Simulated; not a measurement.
# From contact to tunnelling in a linear Sc chain, part 2 of 4

Wanted: the passage from contact to tunnelling in a linear Sc chain.

DFT PBE, plane waves, PAW; relaxation of a chain's period (the session's first sound run).

So far. Step 2 (Relaxing the period): The cell's length comes to 2.942 Å with an absolute moment of 1.72 μB a cell.

### 3. The wire at its relaxed period

This step: DFT PBE, plane waves, PAW; channels and complex bands of a perfect chain.

At the relaxed period the Bloch states of the perfect chain are found at each energy: those that move forward count the open channels, and those that decay describe how a disturbance dies away inside the wire itself. An energy step of 0.035 eV is under the 0.039 eV that the program asks for its thermal average at 300 K.

Input file input.yaml:

```yaml
crystal:
  lattice:
    - [7.5, 0.0, 0.0]
    - [0.0, 7.5, 0.0]
    - [0.0, 0.0, 2.9422965262]
  atoms:
    - { symbol: Sc, position: [0.5, 0.5, 0.0], spin: 1.06 }
magnetization:
  spin_polarized: true
kpoints:
  mp_grid: { grid: [1, 1, 28] }
scf:
  occupations: { method: fermi_dirac, width: 0.05 }
hamiltonian:
  xc: pbe
output:
  transmission:
    e_range: [-2, 2]
    de: 0.035
    kmesh: [1, 1]
    reduced_basis: true
    leads: [[0, 0]]
```

Launch:

```bash
$ dft run input.yaml --threads 4 --pin off --max-ram 8192MiB --backend cpu --events-out ev --progress --plain --runs-dir out
```

Numbers of over 12 decimals in the logs are rounded to 6 here.

What it wrote:

```text
Warning: where an SCF of this run starts from atoms to list the orders of its open shells, Sc (site 0, from 0) starts with 1.00 μB on its 3d shell, in the place of the 1.06 μB that the deck gives it: its open shells can hold no more by Hund's first rule. To start from spheres of the given moment, type scf.initial_density.shell_occupations: []
[...]
Crystal: 1 atoms, lattice volume = 165.504 Å³
Basis set: ecut = 420 eV, 3265 PW (Γ)
Bands: 11, of which v1, the nominal top of the filled ones, is band 6 counted from 1 (5 counted from 0)
Symmetry: 16 space group operations
[...]
k-points: 15 of 28
[...]
Starting moments: Σ|m| = 1.06 μB on 1 of 1 site
[...]
SCF iter   1: F=—  HF=-2132.770537 eV  |F-HF|=—  |Δ(HF+E_count)|=         —  Δρ=1.32e-2 (↑1.32e-2 ↓8.43e-3)  dr2=1.30e0  dr2_m=3.54e-2  M=1.090 μB ∫|m|=1.090 μB  β_m=0.30  ethr=3.10e-3  ⟨swp⟩=4.3  Hψ=1849  notcnv=0
[...]
SCF iter  11: F=-2132.949181 eV  HF=-2132.949181 eV  |F-HF|=1.22e-9  |Δ(HF+E_count)|=   2.68e-8  Δρ=9.60e-7 (↑9.60e-7 ↓2.65e-7)  dr2=2.67e-9  dr2_m=2.79e-10  M=1.763 μB ∫|m|=1.763 μB  ethr=3.29e-10  ⟨swp⟩=1.4  Hψ=1009  notcnv=0
SCF 1 converged in 11 iterations: F = -2132.949181 eV  dr2 = 2.67e-9
[...]
the search or the solves at the SCF's close seem to have found levels that the self-consistency loop had missed (the run counts 1). By its estimate they hold under 1e-12 electrons; where the run keeps them, the occupations were computed again with them
transmission: 8 of 48 steps passed
transmission: 12 of 48 steps passed
[...]
transmission: 48 of 48 steps passed
SCF converged after 11 iterations
Magnetization: 1.7628 μB (6.3814 up, 4.6186 down)
Absolute magnetization: 1.7628 μB (∫|ρ↑−ρ↓|, with the PAW one-centre terms)
[...]
Per-site moments (μB) at R_I (Å): [(1.071732, 1.213697)]
Free energy (F): -2132.949181 eV
[...]
Internal energy: -2132.925833 eV  (E = F + TS)
E sigma→0 (E₀):  -2132.937507 eV
Entropy (-TS):   -0.023347 eV (-23.347 meV/atom)
Fermi energy:    -0.928846 eV
[...]
--- Band table (eV; the first three rows and the last of 30) ---
  k-point 0 ↑: bands = [... 2 lower, -30.5292, -29.9833, -4.0200, -1.4611, -0.9362, -0.7538, -0.1984, -0.1984, ... 1 higher]
  k-point 1 ↑: bands = [... 2 lower, -30.5284, -29.9902, -3.9868, -1.4393, -0.9262, -0.7448, -0.2279, -0.2279, ... 1 higher]
  k-point 2 ↑: bands = [... 2 lower, -30.5262, -30.0107, -3.8882, -1.3742, -0.8968, -0.7184, -0.3113, -0.3113, ... 1 higher]
  k-point 14 ↓: bands = [... 2 lower, -29.7112, -29.2387, -0.5523, -0.5523, 0.5830, 0.6212, 0.7458, 1.4856, ... 1 higher]
--- Transmission ---
  basis      : 497 plane waves across, 4 finite elements along
  points     : 1, standing for a mesh of 1 x 1
  filling    : by the input's occupations and mesh, since the crystals that have channels conduct as metals do. If one of these is a semiconductor, that mesh has misplaced its level
  energies   : 115 from -2.000000 to 1.990000 eV about the Fermi level, 0.035000 eV apart; the leads are filled to 0.000000 eV, and channels, transmission and decay are at -0.005000 eV
  crystal 0  : Sc1, at the sites [0, 0], period 2.9423 Å: whole cells are its period
    offset         : up to 0.0000 Å between an atom of the period and one for which it stands
    filled         : 2.0 meV under the level at which it is neutral
    channels       : 5.000000e0 up, 1.000000e0 down
    conductance    : 3.8375e14 S/m² at 300 K; may be off by some 0.0 % by where its bands' edges are placed, 0.3 % from the distance to neutral
```

It took 17 s on 4 threads of Arm Neoverse V1, shared host; peak memory 0.47 GiB.

The column dr2 measures how far the density is from self-consistency, as an energy; F and HF (Harris–Foulkes) agree once it is small.

This step gave:

```
energy at zero smearing                                   : -2132.9375 eV
total moment                                              : 1.763 μB
absolute moment                                           : 1.763 μB
channels at the energy nearest the Fermi level, spin up   : 5
channels at the energy nearest the Fermi level, spin down : 1
conductance of the lead as this run defines it            : 2.786 G₀
band gap                                                  : 0 eV
```

The open channels of the lead by energy, zero at the Fermi level:

```csv
energy (eV),spin up,spin down
-2.000,1,1
-1.790,1,1
-1.615,1,1
-1.405,1,1
-1.195,1,1
-0.985,1,1
-0.810,3,1
-0.600,3,1
-0.390,4,1
-0.215,4,1
-0.005,5,1
0.205,6,1
0.415,6,4
0.590,6,4
0.800,4,6
1.010,2,6
1.185,1,6
1.395,0,6
1.605,0,2
1.815,0,1
```

Spin up; the slowest values at each energy, most degenerate partners merged, listed up to 1.5 1/Å. Im kz of the slowest decaying states against energy, zero at the Fermi level:

```csv
energy (eV),decay 1 (Å⁻¹),decay 2 (Å⁻¹),decay 3 (Å⁻¹),decay 4 (Å⁻¹)
-2.0000,0.592,0.612,0.911,0.987
-1.7550,0.528,0.560,0.864,0.941
-1.5100,0.452,0.502,0.812,0.891
-1.2650,0.354,0.436,0.754,0.836
-0.9850,0.173,0.344,0.678,0.764
-0.7400,0.234,0.599,0.692,0.874
-0.4950,0.501,0.606,0.835,0.993
-0.2500,0.363,0.495,0.794,0.957
-0.0050,0.332,0.752,0.920,1.12
0.2400,0.707,0.881,1.08,1.22
0.4850,0.659,0.840,1.04,1.19
0.7650,0.0813,0.602,0.790,0.993
1.0100,0.161,0.214,0.269,0.551
1.2550,0.260,0.370,0.413,0.504
1.5000,0.100,0.249,0.476,0.478
1.7450,0.158,0.175,0.473,0.553
```

Spin down; the slowest values at each energy, most degenerate partners merged, listed up to 1.5 1/Å. The Im kz of the slowest decaying states by energy, zero at the Fermi level:

```csv
energy (eV),decay 1 (Å⁻¹),decay 2 (Å⁻¹),decay 3 (Å⁻¹),decay 4 (Å⁻¹)
-2.000,0.732,0.852,1.01,1.09
-1.790,0.698,0.820,0.981,1.06
-1.615,0.668,0.792,0.952,1.03
-1.405,0.630,0.756,0.916,0.992
-1.195,0.590,0.717,0.877,0.953
-0.985,0.547,0.675,0.836,0.911
-0.810,0.508,0.636,0.798,0.873
-0.600,0.458,0.584,0.750,0.824
-0.390,0.401,0.525,0.696,0.770
-0.215,0.347,0.467,0.645,0.719
-0.005,0.267,0.381,0.575,0.650
0.205,0.146,0.261,0.489,0.566
0.415,0.375,0.459,0.718,0.898
0.590,0.225,0.331,0.679,0.870
0.800,0.627,0.834,1.06,1.18
1.010,0.566,0.797,1.03,1.16
1.185,0.502,0.764,0.994,1.14
1.395,0.367,0.722,0.954,1.12
1.605,0.165,0.224,0.335,0.678
1.815,0.0733,0.347,0.363,0.386
```

By hand: the program gives 3.8375 × 10^14 S/m² over the cell's cross-section of 56.25 Å² = 5.625 × 10^-19 m², so one cell conducts 2.159 × 10^-4 S. Divided by G0 = 2e²/h = 7.748 × 10^-5 S this is 2.79 G0, a resistance of 4.63 kΩ.

At the computed energy nearest the Fermi level there are 5 spin-up and 1 spin-down channels, and the thermal average gives 2.79 G₀.

### 4. Transmission between the leads, stretch of the bond -0.2 Å

This step: DFT PBE, plane waves, PAW; transmission of a junction in a chain.

System of this step: linear Sc chain. The cell holds 12 atoms: 12 Sc. Cell: a = 7.500 Å, b = 7.500 Å, c = 35.108 Å, α = 90.0°, β = 90.0°, γ = 90.0°. Vacuum lies along a and b. The structure's axis is c.

The cell is now read as a scatterer between two semi-infinite leads, named by two sites one period apart. The scattering states in its self-consistent potential are matched to the leads' states at each energy. One point across is taken, as for a wire in vacuum.

Input file input.yaml:

```yaml
crystal:
  lattice:
    - [7.5, 0.0, 0.0]
    - [0.0, 7.5, 0.0]
    - [0.0, 0.0, 35.107558315]
  atoms:
    - { symbol: Sc, position: [0.5, 0.5, 0.0], spin: 1.06 }
    - { symbol: Sc, position: [0.5, 0.5, 0.083808065], spin: 1.06 }
    - { symbol: Sc, position: [0.5, 0.5, 0.16761613], spin: 1.06 }
    - { symbol: Sc, position: [0.5, 0.5, 0.251424195], spin: 1.06 }
    - { symbol: Sc, position: [0.5, 0.5, 0.33523226], spin: 1.06 }
    - { symbol: Sc, position: [0.5, 0.5, 0.419040325], spin: 1.06 }
    - { symbol: Sc, position: [0.5, 0.5, 0.497151611], spin: 1.06 }
    - { symbol: Sc, position: [0.5, 0.5, 0.580959675], spin: 1.06 }
    - { symbol: Sc, position: [0.5, 0.5, 0.66476774], spin: 1.06 }
    - { symbol: Sc, position: [0.5, 0.5, 0.748575805], spin: 1.06 }
    - { symbol: Sc, position: [0.5, 0.5, 0.83238387], spin: 1.06 }
    - { symbol: Sc, position: [0.5, 0.5, 0.916191935], spin: 1.06 }
magnetization:
  spin_polarized: true
kpoints:
  mp_grid: { grid: [1, 1, 4] }
scf:
  occupations: { method: fermi_dirac, width: 0.05 }
hamiltonian:
  xc: pbe
output:
  transmission:
    e_range: [-2, 2]
    de: 0.035
    kmesh: [1, 1]
    reduced_basis: true
    leads: [[11, 0]]
  dos: { projected: true, e_range: [-4, 3] }
  write_potential: true
  write_density: true
  volumetric_format: npy
```

What it wrote:

```text
[...]
Crystal: 12 atoms, lattice volume = 1974.800 Å³
Basis set: ecut = 420 eV, 38605 PW (Γ)
Bands: 87, of which v1, the nominal top of the filled ones, is band 66 counted from 1 (65 counted from 0)
Symmetry: 16 space group operations
[...]
k-points: 3 of 4
[...]
Starting moments: Σ|m| = 12.72 μB on 12 of 12 sites
[...]
SCF iter   1: F=—  HF=-25592.663107 eV  |F-HF|=—  |Δ(HF+E_count)|=         —  Δρ=1.35e-2 (↑1.35e-2 ↓9.70e-3)  dr2=1.80e1  dr2_m=4.98e-1  M=12.213 μB ∫|m|=12.213 μB  β_m=0.30  ethr=3.10e-3  ⟨swp⟩=7.8  Hψ=1883  notcnv=0
[...]
SCF iter  14: F=-25595.377704 eV  HF=-25595.377704 eV  |F-HF|=1.56e-8  |Δ(HF+E_count)|=   2.33e-7  Δρ=5.70e-7 (↑5.70e-7 ↓2.53e-7)  dr2=2.41e-8  dr2_m=1.44e-9  M=21.058 μB ∫|m|=21.058 μB  ethr=5.03e-11  ⟨swp⟩=15.7  Hψ=2478  notcnv=0
SCF 1 converged in 14 iterations: F = -25595.377704 eV  dr2 = 2.41e-8
[...]
transmission: 88 of 528 steps passed
transmission: 132 of 528 steps passed
[...]
transmission: 528 of 528 steps passed
WARN: The input density's exchange-correlation potential varies sharply where the density is thin. Do not read a vacuum level from v_tot or v_xc, or from such a field of the output density. On a cell that repeats whose density bears no net charge and no dipole along the vacuum's axis use v_es (v_loc + v_h of the components); under efield.dipole_correction with no amplitude use v_es + v_field, which holds any external [...]
SCF converged after 14 iterations
Magnetization: 21.0584 μB (76.5292 up, 55.4708 down)
Absolute magnetization: 21.0584 μB (∫|ρ↑−ρ↓|, with the PAW one-centre terms)
[...]
Per-site moments (μB) at R_I (Å): [(1.065785, 1.213697), (1.060947, 1.213697), (1.069523, 1.213697), (1.059074, 1.213697), (1.069031, 1.213697), (1.015180, 1.131197), (1.015180, 1.131197), (1.069031, 1.213697), (1.059074, 1.213697), (1.069523, 1.213697), (1.060947, 1.213697), (1.065785, 1.213697)]
Free energy (F): -25595.377704 eV
[...]
Internal energy: -25595.115646 eV  (E = F + TS)
E sigma→0 (E₀):  -25595.246675 eV
Entropy (-TS):   -0.262058 eV (-21.838 meV/atom)
Fermi energy:    -0.936401 eV
[...]
--- Band table (eV; the first three rows and the last of 6) ---
  k-point 0 ↑: bands = [... 62 lower, -1.5553, -1.5280, -1.5280, -1.4959, -1.4926, -1.4926, -1.3804, -1.3411, ... 31 higher]
  k-point 1 ↑: bands = [... 62 lower, -1.5862, -1.5862, -1.4940, -1.4266, -1.4266, -1.4127, -1.3043, -1.2926, ... 31 higher]
  k-point 2 ↑: bands = [... 62 lower, -1.6351, -1.6351, -1.4879, -1.4316, -1.3590, -1.3590, -1.3085, -1.3085, ... 31 higher]
  k-point 2 ↓: bands = [... 62 lower, -0.4160, -0.4160, -0.3932, -0.3932, -0.3708, -0.3502, -0.2471, -0.2395, ... 31 higher]
--- Transmission ---
  basis      : 497 plane waves across, 44 finite elements along
  points     : 1, standing for a mesh of 1 x 1
[...]
crystal 0  : Sc1, at the sites [11, 0], period 2.9423 Å, over 35.31 Å; its Hamiltonian steps by up to 15.8 meV
[...]
filled         : 12.0 meV under the level at which it is neutral
    channels       : 4.000000e0 up, 1.000000e0 down
[...]
junction   : crystal 0 to crystal 0, -1.47 to 30.69 Å
    transmission   : 3.560833e0 up, 9.819033e-1 down
    error estimate : 6.867868e-4 up, 3.596105e-5 down from the reduction of the transverse basis, at the most 6.564273e-2 at 1.395000 eV
    conductance    : 3.4146e14 S/m² at 300 K (3.4091e14 on every other energy)
    error estimate : 0.2 % from the energy spacing and 0.0 % from band edges of the leads and from resonances (wavevectors taken as independent; lower de), 0.0 % from the reduction of the transverse basis, 3.9 % from the steps of its leads' Hamiltonians or their offsets (lay more layers), 2.2 % from the distance to neutral
    resistance     : 1.5858e-4 Ω µm² beyond half of each lead's own
```

The job ended after 1.9 min (4 threads; peak memory 4 GiB; 6.8 min of CPU time).

Numbers from this step:

```
energy at zero smearing                                       : -25595.2467 eV
total moment                                                  : 21.06 μB
absolute moment                                               : 21.06 μB
transmission at the energy nearest the Fermi level, spin up   : 3.561
transmission at the energy nearest the Fermi level, spin down : 0.9819
channels at the energy nearest the Fermi level, spin up       : 4
step of the lead's Hamiltonian                                : 15.8 meV
conductance of the lead as this run defines it                : 2.736 G₀
conductance of the junction                                   : 2.479 G₀
```

Table of transmission by energy, zero at the Fermi level:

```csv
energy (eV),spin up,spin down
-2.000,0.995,0.988
-1.895,0.995,1.000
-1.790,0.996,0.999
-1.685,0.997,0.998
-1.615,0.997,0.997
-1.510,0.997,0.994
-1.405,0.998,0.988
-1.300,0.998,0.978
-1.195,0.998,0.970
-1.090,0.998,0.967
-0.985,0.998,0.972
-0.915,0.998,0.976
-0.810,2.25,0.982
-0.705,2.60,0.985
-0.600,2.76,0.985
-0.495,3.22,0.981
-0.390,3.44,0.975
-0.285,3.51,0.972
-0.215,3.56,0.971
-0.110,3.59,0.975
-0.005,3.56,0.982
0.100,4.49,0.990
0.205,5.52,0.997
0.310,5.43,1.59
0.415,5.48,3.30
0.485,5.50,3.58
0.555,5.57,3.76
0.590,5.57,3.81
0.695,5.34,4.75
0.800,3.20,5.85
0.905,2.38,5.91
0.940,2.05,5.93
1.010,1.82,5.85
1.115,0.931,5.76
1.185,0.933,5.89
1.290,1.30,5.61
1.395,0.319,4.80
1.500,0,2.27
1.605,0,1.74
1.710,0,0.956
1.815,0,0.990
1.885,0.0969,0.987
```

The open channels of the lead by energy, zero at the Fermi level:

```csv
energy (eV),spin up,spin down
-2.000,1,1
-1.790,1,1
-1.615,1,1
-1.405,1,1
-1.195,1,1
-0.985,1,1
-0.810,3,1
-0.600,3,1
-0.390,4,1
-0.215,4,1
-0.005,4,1
0.205,6,1
0.415,6,4
0.590,6,4
0.800,4,6
1.010,2,6
1.185,1,6
1.395,2,6
1.605,0,2
1.815,0,1
```

Projected DOS an atom over height of the atomic layer and energy from the Fermi level. Layers: Sc Sc Sc Sc Sc Sc Sc Sc Sc Sc Sc Sc (hydrogen named only where alone); broadened by a Gaussian of 0.15 eV, since few k-points sample the long cell.

Values in states/eV, 22 rows by 12 columns, each cell a mean:
```
1.52 1.37 1.43 1.50 1.68 1.10 1.10 1.68 1.50 1.43 1.37 1.52
2.87 2.91 2.81 2.86 3.17 2.42 2.42 3.17 2.86 2.81 2.91 2.87
3.69 3.88 3.60 3.84 3.87 3.22 3.22 3.87 3.84 3.60 3.88 3.69
4.58 4.68 4.67 4.66 4.60 3.81 3.81 4.60 4.66 4.67 4.68 4.58
4.79 4.83 4.73 4.81 4.83 4.61 4.61 4.83 4.81 4.73 4.83 4.79
3.27 3.46 3.12 3.47 3.43 3.28 3.28 3.43 3.47 3.12 3.46 3.27
2.03 1.93 2.09 1.90 2.15 1.71 1.71 2.15 1.90 2.09 1.93 2.03
1.85 1.89 1.82 1.84 1.87 1.54 1.54 1.87 1.84 1.82 1.89 1.85
1.92 1.98 1.84 2.15 1.78 1.84 1.84 1.78 2.15 1.84 1.98 1.92
1.62 1.71 1.60 1.63 1.44 2.07 2.07 1.44 1.63 1.60 1.71 1.62
0.71 0.65 0.71 0.67 0.76 1.10 1.10 0.76 0.67 0.71 0.65 0.71
0.47 0.45 0.50 0.42 0.50 0.47 0.47 0.50 0.42 0.50 0.45 0.47
0.55 0.57 0.56 0.52 0.60 0.51 0.51 0.60 0.52 0.56 0.57 0.55
0.72 0.71 0.72 0.69 0.76 0.66 0.66 0.76 0.69 0.72 0.71 0.72
0.48 0.51 0.47 0.50 0.51 0.46 0.46 0.51 0.50 0.47 0.51 0.48
0.28 0.28 0.26 0.30 0.28 0.25 0.25 0.28 0.30 0.26 0.28 0.28
0.33 0.31 0.34 0.35 0.30 0.28 0.28 0.30 0.35 0.34 0.31 0.33
0.47 0.49 0.49 0.45 0.43 0.46 0.46 0.43 0.45 0.49 0.49 0.47
0.35 0.34 0.33 0.33 0.37 0.42 0.42 0.37 0.33 0.33 0.34 0.35
0.04 0.04 0.05 0.05 0.06 0.07 0.07 0.06 0.05 0.05 0.04 0.04
0.00 0.00 0.00 0.00 0.00 0.00 0.00 0.00 0.00 0.00 0.00 0.00
0.00 0.00 0.00 0.00 0.00 0.00 0.00 0.00 0.00 0.00 0.00 0.00
```
Columns: height of the atomic layer (Å) from 2.9e-9 to 32.2; rows upwards: energy from the Fermi level (eV) from -3.98 to 1.47.

Site moment by atom:

```csv
atom,site moment (μB)
Sc1,1.07
Sc2,1.06
Sc3,1.07
Sc4,1.06
Sc5,1.07
Sc6,1.02
Sc7,1.02
Sc8,1.07
Sc9,1.06
Sc10,1.07
Sc11,1.06
Sc12,1.07
```

By hand: the program gives 3.4146 × 10^14 S/m² over the cell's cross-section of 56.25 Å² = 5.625 × 10^-19 m², so one cell conducts 1.921 × 10^-4 S. Divided by G0 = 2e²/h = 7.748 × 10^-5 S this is 2.48 G0, a resistance of 5.21 kΩ.

The conductance is 2.48 G₀, with 4 spin-up and 1 spin-down channels open in the lead. The lead's Hamiltonian steps by 15.8 meV, which the program lets pass, though it counts in the error estimate.

(Continued in part 3 of 4.)

[Logs are printed without paths, hosts, clocks, repeated set-up lines and the standing remarks that a program may print on its own settings, such as how far it seeks lower states.]

[Hosts, paths, dates, database ids (printed as entryN), source tags and the programs' standing remarks are cut or masked in the printed files.]
